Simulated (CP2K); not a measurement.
## NEXAFS of diethyl ether from linear-response TDDFT

Wanted: line positions and strengths at the C K edge of diethyl ether.

Program: CP2K 2026.2. Level of theory: linear-response TDDFT with core-valence separation, all-electron GAPW. Results are calculated unless marked as measured.

**1. Set-up**

Bond lengths: C1–C2 1.516 Å, C2–O3 1.425 Å, O3–C4 1.426 Å, C4–C5 1.518 Å, C1–H6 1.095 Å, C1–H7 1.095 Å, C1–H8 1.094 Å, C2–H9 1.095 Å, C2–H10 1.094 Å, C4–H11 1.096 Å, C4–H12 1.095 Å, C5–H13 1.094 Å, C5–H14 1.095 Å, C5–H15 1.094 Å. Angles: C1–C2–O3 108.3°, C1–C2–H9 109.7°, C1–C2–H10 109.5°, O3–C2–H9 109.8°, O3–C2–H10 110.3°, H9–C2–H10 109.2°, C2–C1–H6 110.6°, C2–C1–H7 110.6°, C2–C1–H8 110.9°, H6–C1–H7 106.9°, H6–C1–H8 108.8°, H7–C1–H8 108.8°, C2–O3–C4 113.4°, O3–C4–C5 111.6°.

**2. Geometry**

The start structure is a rough guess, built from the bonding pattern.

run.inp reads:

```
&GLOBAL
  PROJECT mol
  RUN_TYPE GEO_OPT
  PRINT_LEVEL LOW
  PREFERRED_DIAG_LIBRARY SCALAPACK
&END GLOBAL
&MOTION
  &GEO_OPT
    OPTIMIZER BFGS
    MAX_ITER 60
    MAX_FORCE 6.0E-4
    MAX_DR 6.0E-3
    RMS_DR 3.0E-3
  &END GEO_OPT
&END MOTION
&FORCE_EVAL
  &DFT
    BASIS_SET_FILE_NAME BASIS_MOLOPT_UZH
    POTENTIAL_FILE_NAME POTENTIAL_UZH
    CHARGE 0
    &MGRID
      CUTOFF 320
      REL_CUTOFF 40
    &END MGRID
    &SCF
      EPS_SCF 1.0E-6
      MAX_SCF 60
    &END SCF
    &XC
      &XC_FUNCTIONAL PBE
      &END XC_FUNCTIONAL
    &END XC
  &END DFT
  &SUBSYS
    &CELL
      ABC 13 13 13
      PERIODIC XYZ
    &END CELL
    &TOPOLOGY
      &CENTER_COORDINATES
      &END CENTER_COORDINATES
    &END TOPOLOGY
    &COORD
      C     2.328400    0.302900   -0.091400
      C     0.845700    0.584700    0.054900
      O     0.203600   -0.612400    0.486400
      C    -1.193800   -0.452200    0.720100
      C    -1.983600   -0.480000   -0.576300
      H     2.752700   -0.034300    0.860100
      H     2.498700   -0.498300   -0.818200
      H     2.865000    1.197400   -0.420000
      H     0.691500    1.376900    0.795600
      H     0.438400    0.907900   -0.907900
      H    -1.389500    0.464600    1.287400
      H    -1.509600   -1.295200    1.343600
      H    -3.058300   -0.478600   -0.372400
      H    -1.734900   -1.371800   -1.160600
      H    -1.754300    0.388300   -1.201100
    &END COORD
    &KIND C
      BASIS_SET TZV2P-MOLOPT-PBE-GTH-q4
      POTENTIAL GTH-PBE-q4
    &END KIND
    &KIND O
      BASIS_SET TZV2P-MOLOPT-PBE-GTH-q6
      POTENTIAL GTH-PBE-q6
    &END KIND
    &KIND H
      BASIS_SET TZV2P-MOLOPT-PBE-GTH-q1
      POTENTIAL GTH-PBE-q1
    &END KIND
  &END SUBSYS
&END FORCE_EVAL
```

Launch:

```console
OMP_NUM_THREADS=2 cp2k.psmp -i run.inp -o run.out
```

Numbers of over 12 decimals in the logs are rounded to 6 here.

The program printed:

```text
 [... set-up and first SCF ...]
    13 DIIS/Diag.  0.27E-05    1.5     0.00000084       -44.7216028270 -1.28E-11
  *** SCF run converged in    13 steps ***
  Electronic density on regular grids:        -32.0000000166       -0.0000000166
  Core density on regular grids:               31.9999999979       -0.0000000021
  Total charge density on r-space grids:       -0.0000000187
  Total charge density g-space grids:          -0.0000000187
  Overlap energy of the core charge distribution:               2.85995e-06
[...]
Total charge density on r-space grids:        0.0000000558
  Total charge density g-space grids:           0.0000000558
  Overlap energy of the core charge distribution:               2.42653e-06
  Self energy of the core charge distribution:               -108.931565
  Core Hamiltonian energy:                                     33.609603
  Hartree energy:                                              44.692386
  Exchange-correlation energy:                                -14.093407
  Total energy:                                               -44.722981
 ENERGY| Total FORCE_EVAL ( QS ) energy [hartree]            -44.722981
```

Wall time 4.2 min (2 threads of Arm Neoverse V1, shared host); peak memory 1.2 GiB; 7.1 min of CPU time.

The optimisation converged. Bond lengths (Å): C1–C2 1.518, C2–O3 1.433, O3–C4 1.436, C4–C5 1.527, C–H 1.098 to 1.108.

**3. C K edge, PBEh(45%), aug-cc-pVDZ**

One atom of each bonding pattern is excited: C1 (bonded to C and 3 H) and C2 (bonded to C, O and 2 H). In this conformer some atoms with the same bonds differ in their surroundings; their lines aren't computed.

run.inp reads:

```
&GLOBAL
  PROJECT mol
  RUN_TYPE ENERGY
  PRINT_LEVEL LOW
  PREFERRED_DIAG_LIBRARY SCALAPACK
&END GLOBAL
&FORCE_EVAL
  &DFT
    BASIS_SET_FILE_NAME EMSL_BASIS_SETS
    POTENTIAL_FILE_NAME POTENTIAL
    AUTO_BASIS RI_XAS MEDIUM
    CHARGE 0
    &MGRID
      CUTOFF 300
      REL_CUTOFF 50
      NGRIDS 5
    &END MGRID
    &QS
      METHOD GAPW
    &END QS
    &POISSON
      PERIODIC NONE
      PSOLVER WAVELET
    &END POISSON
    &SCF
      SCF_GUESS ATOMIC
      EPS_SCF 1.0E-07
      MAX_SCF 60
    &END SCF
    &XC
      &XC_FUNCTIONAL
        &HYB_GGA_XC_PBEH
          _BETA 0.45
        &END HYB_GGA_XC_PBEH
      &END XC_FUNCTIONAL
      &HF
        FRACTION 0.45
        &MEMORY
          MAX_MEMORY 6000
        &END MEMORY
      &END HF
    &END XC
    &XAS_TDP
      &DONOR_STATES
        DEFINE_EXCITED BY_INDEX
        ATOM_LIST 1 2
        STATE_TYPES 1s 1s
        N_SEARCH 5
        LOCALIZE
      &END DONOR_STATES
      TAMM_DANCOFF T
      N_EXCITED 30
      GRID C 150 200
      &KERNEL
        RI_REGION 3
        &XC_FUNCTIONAL
          &HYB_GGA_XC_PBEH
            _BETA 0.45
          &END HYB_GGA_XC_PBEH
        &END XC_FUNCTIONAL
        &EXACT_EXCHANGE
          FRACTION 0.45
        &END EXACT_EXCHANGE
      &END KERNEL
    &END XAS_TDP
    &LOCALIZE
    &END LOCALIZE
  &END DFT
  &SUBSYS
    &CELL
      ABC 14 14 14
      PERIODIC NONE
    &END CELL
    &TOPOLOGY
      &CENTER_COORDINATES
      &END CENTER_COORDINATES
    &END TOPOLOGY
    &COORD
      C     2.349616    0.273336   -0.080962
      C     0.867502    0.567929    0.063106
      O     0.210651   -0.620435    0.520340
      C    -1.202595   -0.451206    0.707654
      C    -2.001733   -0.453693   -0.593864
      H     2.775093   -0.049459    0.878397
      H     2.516487   -0.523627   -0.817570
      H     2.885351    1.172564   -0.414913
      H     0.698155    1.385015    0.791988
      H     0.446996    0.898847   -0.903968
      H    -1.392587    0.476535    1.280007
      H    -1.508552   -1.297847    1.337927
      H    -3.078459   -0.422643   -0.372760
      H    -1.796311   -1.367575   -1.167440
      H    -1.769616    0.412260   -1.227940
    &END COORD
    &KIND C
      BASIS_SET aug-cc-pVDZ
      POTENTIAL ALL
    &END KIND
    &KIND O
      BASIS_SET aug-cc-pVDZ
      POTENTIAL ALL
    &END KIND
    &KIND H
      BASIS_SET aug-cc-pVDZ
      POTENTIAL ALL
    &END KIND
  &END SUBSYS
&END FORCE_EVAL
```

The program printed:

```text
[banner, memory and clock lines left out]
 [... set-up lines ...]
 [... banner ...]
 TOTAL NUMBERS AND MAXIMUM NUMBERS
  Total number of            - Atomic kinds:                                   3
                             - Atoms:                                         15
                             - Shell sets:                                    90
                             - Shells:                                        95
                             - Primitive Cartesian functions:                155
                             - Cartesian basis functions:                    215
                             - Spherical basis functions:                    205
  Maximum angular momentum of the orbital basis functions:                     2
 SCF PARAMETERS         Density guess:                                    ATOMIC
                        max_scf:                                              60
                        max_scf_history:                                       0
                        max_diis:                                              4
                        eps_scf:                                        1.00E-07
                        eps_scf_history:                                0.00E+00
                        eps_diis:                                       1.00E-01
                        eps_eigval:                                     1.00E-05
                        level_shift [a.u.]:                             0.000000
                        Mixing method:                           DIRECT_P_MIXING
                        No outer SCF
 Extrapolation method: initial_guess
 Number of electrons:                                                         42
 Number of occupied orbitals:                                                 21
 Number of molecular orbitals:                                                21
 Number of orbital functions:                                                205
 Number of independent orbital functions:                                    205
 SCF WAVEFUNCTION OPTIMIZATION
  Step     Update method      Time    Convergence         Total energy    Change
     1 P_Mix/Diag. 0.40E+00   20.7     0.48411376      -234.5897704801 -2.35E+02
     2 P_Mix/Diag. 0.40E+00    4.5     0.29570375      -233.9182619485  6.72E-01
     3 P_Mix/Diag. 0.40E+00    4.7     0.18616252      -233.6454461437  2.73E-01
     4 P_Mix/Diag. 0.40E+00    4.6     0.11476175      -233.5321012666  1.13E-01
     5 P_Mix/Diag. 0.40E+00    4.6     0.07033269      -233.4827956796  4.93E-02
     6 DIIS/Diag.  0.36E-02    4.6     0.04480269      -233.4601362232  2.27E-02
     7 DIIS/Diag.  0.46E-03    4.6     0.00123218      -233.4364055384  2.37E-02
     8 DIIS/Diag.  0.38E-03    4.6     0.00016362      -233.4364059716 -4.33E-07
     9 DIIS/Diag.  0.66E-04    4.6     0.00008573      -233.4364061022 -1.31E-07
    10 DIIS/Diag.  0.39E-04    4.6     0.00004514      -233.4364061071 -4.94E-09
    11 DIIS/Diag.  0.83E-05    4.7     0.00000342      -233.4364061140 -6.88E-09
    12 DIIS/Diag.  0.32E-05    4.6     0.00000172      -233.4364061141 -7.53E-11
    13 DIIS/Diag.  0.32E-05    4.6     0.00000104      -233.4364061141 -5.17E-12
    14 DIIS/Diag.  0.82E-06    4.7     0.00000022      -233.4364061141 -3.24E-12
    15 DIIS/Diag.  0.50E-07    4.7     0.00000002      -233.4364061141 -3.98E-13
  *** SCF run converged in    15 steps ***
  Electronic density on regular grids:        -32.6193001242        9.3806998758
  Core density on regular grids:               42.0000000000       -0.0000000000
  Hard and soft densities (Lebedev):         -212.8706857137     -203.4899855113
  Total Rho_soft + Rho1_hard - Rho1_soft      -42.0000003266
  Total charge density (r-space):              -0.0000003266
  Total Rho_soft + Rho0_soft (g-space):        -0.0000004063
  Overlap energy of the core charge distribution:               6.7818e-06
  Self energy of the core charge distribution:               -203.465846
  Core Hamiltonian energy:                                    -30.825626
  Hartree energy:                                              74.212879
  Exchange-correlation energy:                                 -8.549205
  Hartree-Fock Exchange energy:                               -14.622056
  GAPW| Exc from hard and soft atomic rho1:                   -10.601053
  GAPW| local Eh = 1 center integrals:                        -39.585505
  Total energy:                                              -233.436406
  !===========================================================================!
  !                              XAS TDP                                      !
  !    Starting TDDFPT driven X-rays absorption spectroscopy calculations     !
  !===========================================================================!
  # Create and initialize the XAS_TDP environment
 LOCALIZE| The spread relative to a set of orbitals is computed
 LOCALIZE| Orbitals to be localized: Those with index between          1 and        5
 LOCALIZE| Spread defined by the Berry phase operator
 LOCALIZE| Optimal unitary transformation generated by Jacobi algorithm
  XAS_TDP| Reference calculation: Restricted Closed-Shell Kohn-Sham
  XAS_TDP| Tamm-Dancoff Approximation (TDA): On
  XAS_TDP| Transition Dipole Representation: VELOCITY
  XAS_TDP| EPS_PGF_XAS: 1.0E-05 (= EPS_PGF_ORB)
  XAS_TDP| EPS_FILTER: 1.0E-10
  XAS_TDP| Radial Grid(s) Info: Kind,  na,  nr
                                   C, 150, 200
  XAS_TDP| RI Region's Radius:  3.00 Ang
  XAS_TDP| XC Kernel Functional(s) used for the kernel:
 [... set-up lines ...]
  XAS_TDP| Exact Exchange Kernel: Yes
  EXACT_EXCHANGE| Scale: 0.450
  EXACT_EXCHANGE| Potential : Coulomb
  EXACT_EXCHANGE| EPS_SCREENING: 1.0E-08
  XAS_TDP| Overlap matrix occupation:  1.00
  # Localizing core orbitals for better identification
    Spread Functional     sum_in -w_i ln(|z_in|^2)    sum_in w_i(1-|z_in|^2)
                          sum_in w_i(1-|z_in|^2)/n
    Initial Spread (Berry) :                 0.4507703865        0.4503727328
                                             0.0900745466
    Localization by iterative Jacobi rotation
    Localization  for spin   1 converged in      2 iterations
    Spread Functional     sum_in -w_i ln(|z_in|^2)    sum_in w_i(1-|z_in|^2)
                          sum_in w_i(1-|z_in|^2)/n
    Total Spread (Berry) :                   0.4471277247        0.4467369011
                                             0.0893473802
  # Diagonalize localized MOs wrt the KS matrix in the subspace of each excited
    atom for better donor state identification.
  # Assign the relevant subset of the    5  lowest energy MOs to excited atoms
                    Associated    Associated        Distance to   MO spread (Ang^2)
  Spin  MO index    atom index     atom kind    MO center (Ang)   -w_i ln(|z_ij|^2)
     1         3             2             C          7.847E-05           2.755E-02
     1         5             1             C          1.330E-05           2.757E-02
  # Integrating the xc kernel on the atomic grids ...
      Excited atom, natoms in RI_REGION:
                 1                    8
                 2                   11
  # Computing the RI 3-center Coulomb integrals ...
  # Computing the RI 3-center Exchange integrals for batch    1(/   1) of 2 atoms of kind: C
  # Start of calculations for donor state of type 1s for atom   1 of kind C
    The following localized MO(s) have been associated with the donor state(s)
    based on the overlap with the components of a minimal STO basis:
                                             Spin   MO index     overlap(sum)
                                                1          5          0.99066
    The next best overlap for spin 1 is 0.00000 for MO with index    1
    Mulliken population analysis retricted to the associated MO(s) yields:
                                                  Spin  MO index     charge
                                                     1         5      0.990
    Calculations done:
    First singlet XAS excitation energy (eV):                283.564193
  # Start of calculations for donor state of type 1s for atom   2 of kind C
    The following localized MO(s) have been associated with the donor state(s)
    based on the overlap with the components of a minimal STO basis:
                                             Spin   MO index     overlap(sum)
                                                1          3          0.99195
    The next best overlap for spin 1 is 0.00000 for MO with index    1
    Mulliken population analysis retricted to the associated MO(s) yields:
                                                  Spin  MO index     charge
                                                     1         3      0.992
    Calculations done:
    First singlet XAS excitation energy (eV):                284.974340
  !===========================================================================!
  !     End of TDDFPT driven X-rays absorption spectroscopy calculations      !
  !===========================================================================!
 ENERGY| Total FORCE_EVAL ( QS ) energy [hartree]           -233.436406
```

It took 97 s on 2 threads; peak memory 2.4 GiB.

205 basis functions. The leading line of an atom is its first one with 35 % of the strongest within 2.5 eV of its lowest line over the strength cut. The first lines with a strength over 0.0015, states within 0.01 eV together:

```csv
atom,energy (eV),states,"strength, one atom"
C1 (bonded to C and 3 H),283.56,1,0.0065
,284.31,1,0.0143
,284.34,1,0.0150
,284.61,1,0.0046
,285.18,1,0.0023
,285.30,1,0.0064
,285.44,1,0.0017
"C2 (bonded to C, O and 2 H)",284.97,1,0.0174
,285.56,1,0.0220
,285.83,1,0.0244
,286.10,1,0.0030
,286.32,1,0.0058
,286.89,1,0.0041
,287.09,1,0.0018
```

On this uncorrected scale the thresholds (GW2X ionisation energy less its shift, from the run below) lie at C1 285.5 and C2 287.0 eV; lines above them are discretised continuum.

Broadened with Gaussians of full width 0.5 eV, alike atoms added (oscillator strength per eV; rows of zeros left out):

```csv
E (eV),sum,C1,C2
283.25,0.004,0.004,0.000
283.50,0.012,0.012,0.000
283.75,0.010,0.010,0.000
284.00,0.019,0.019,0.000
284.25,0.054,0.053,0.000
284.50,0.050,0.047,0.003
284.75,0.034,0.016,0.019
285.00,0.044,0.010,0.034
285.25,0.048,0.018,0.030
285.50,0.069,0.014,0.055
285.75,0.080,0.008,0.072
286.00,0.059,0.013,0.046
286.25,0.039,0.018,0.021
286.50,0.039,0.028,0.011
286.75,0.066,0.055,0.011
287.00,0.064,0.051,0.013
287.25,0.037,0.029,0.007
287.50,0.034,0.018,0.016
287.75,0.064,0.018,0.047
288.00,0.071,0.021,0.050
288.25,0.049,0.021,0.027
288.50,0.042,0.021,0.021
288.75,0.035,0.016,0.019
289.00,0.027,0.010,0.017
```

**4. GW2X correction, C K edge**

Changed: GW2X switched on. The orbitals of the earlier run with this functional and basis are copied in, so most of the SCF is skipped.

run.inp, as its differences from that of step 3:

```diff
@@ -25,3 +25,3 @@
     &SCF
-      SCF_GUESS ATOMIC
+      SCF_GUESS RESTART
       EPS_SCF 1.0E-07
@@ -64,2 +64,4 @@
       &END KERNEL
+      &GW2X
+      &END GW2X
     &END XAS_TDP
```

The program printed:

```text
 [... SCF ...]
 Total energy:                                              -233.436406
 [...]
  # Start of calculations for donor state of type 1s for atom   1 of kind C
    The following localized MO(s) have been associated with the donor state(s)
    based on the overlap with the components of a minimal STO basis:
                                             Spin   MO index     overlap(sum)
                                                1          5          0.99066
    The next best overlap for spin 1 is 0.00000 for MO with index    1
    Mulliken population analysis retricted to the associated MO(s) yields:
                                                  Spin  MO index     charge
                                                     1         5      0.990
    - GW2X correction for donor MO with spin  1 and MO index    5:
                             iteration                convergence (eV)
                                     1                       11.319554
                                     2                        1.308053
                                     3                        0.008530
      Final GW2X shift for this donor MO (eV):   6.454653
    Calculations done:
    First singlet XAS excitation energy (eV):                290.018846
    Ionization potentials for XPS (GW2X):                    291.948857
  # Start of calculations for donor state of type 1s for atom   2 of kind C
    The following localized MO(s) have been associated with the donor state(s)
    based on the overlap with the components of a minimal STO basis:
                                             Spin   MO index     overlap(sum)
                                                1          3          0.99195
    The next best overlap for spin 1 is 0.00000 for MO with index    1
    Mulliken population analysis retricted to the associated MO(s) yields:
                                                  Spin  MO index     charge
                                                     1         3      0.992
    - GW2X correction for donor MO with spin  1 and MO index    3:
                             iteration                convergence (eV)
                                     1                       11.481869
                                     2                        1.334985
                                     3                        0.008808
      Final GW2X shift for this donor MO (eV):   6.256657
    Calculations done:
    First singlet XAS excitation energy (eV):                291.230997
    Ionization potentials for XPS (GW2X):                    293.264431
  !===========================================================================!
  !     End of TDDFPT driven X-rays absorption spectroscopy calculations      !
  !===========================================================================!
 ENERGY| Total FORCE_EVAL ( QS ) energy [hartree]           -232.157550
```

The job ended after 35 s (2 threads; peak memory 2.5 GiB).

The closing ENERGY line (-232.158 Ha) differs from the SCF total energy (-233.436 Ha); it is printed after the GW2X step and isn't used here.

Against PBEh(45%) in aug-cc-pVDZ, the leading lines move by +6.46 eV (C1, to 290.02) and +6.26 eV (C2, to 291.23).

```csv
atom,GW2X shift (eV),core ionisation energy (eV),leading line (eV),term value (eV)
C1,6.45,291.95,290.02,1.93
C2,6.26,293.26,291.23,2.03
```

(Continued in part 2 of 2.)

[Banner, clock and machine lines of the logs are left out without a mark of their own.]

[Logs are printed without paths, hosts, clocks, repeated set-up lines and the standing remarks that a program may print on its own settings, such as how far it seeks lower states.]

[Hosts, paths, dates, database ids (printed as entryN), source tags and the programs' standing remarks are cut or masked in the printed files.]
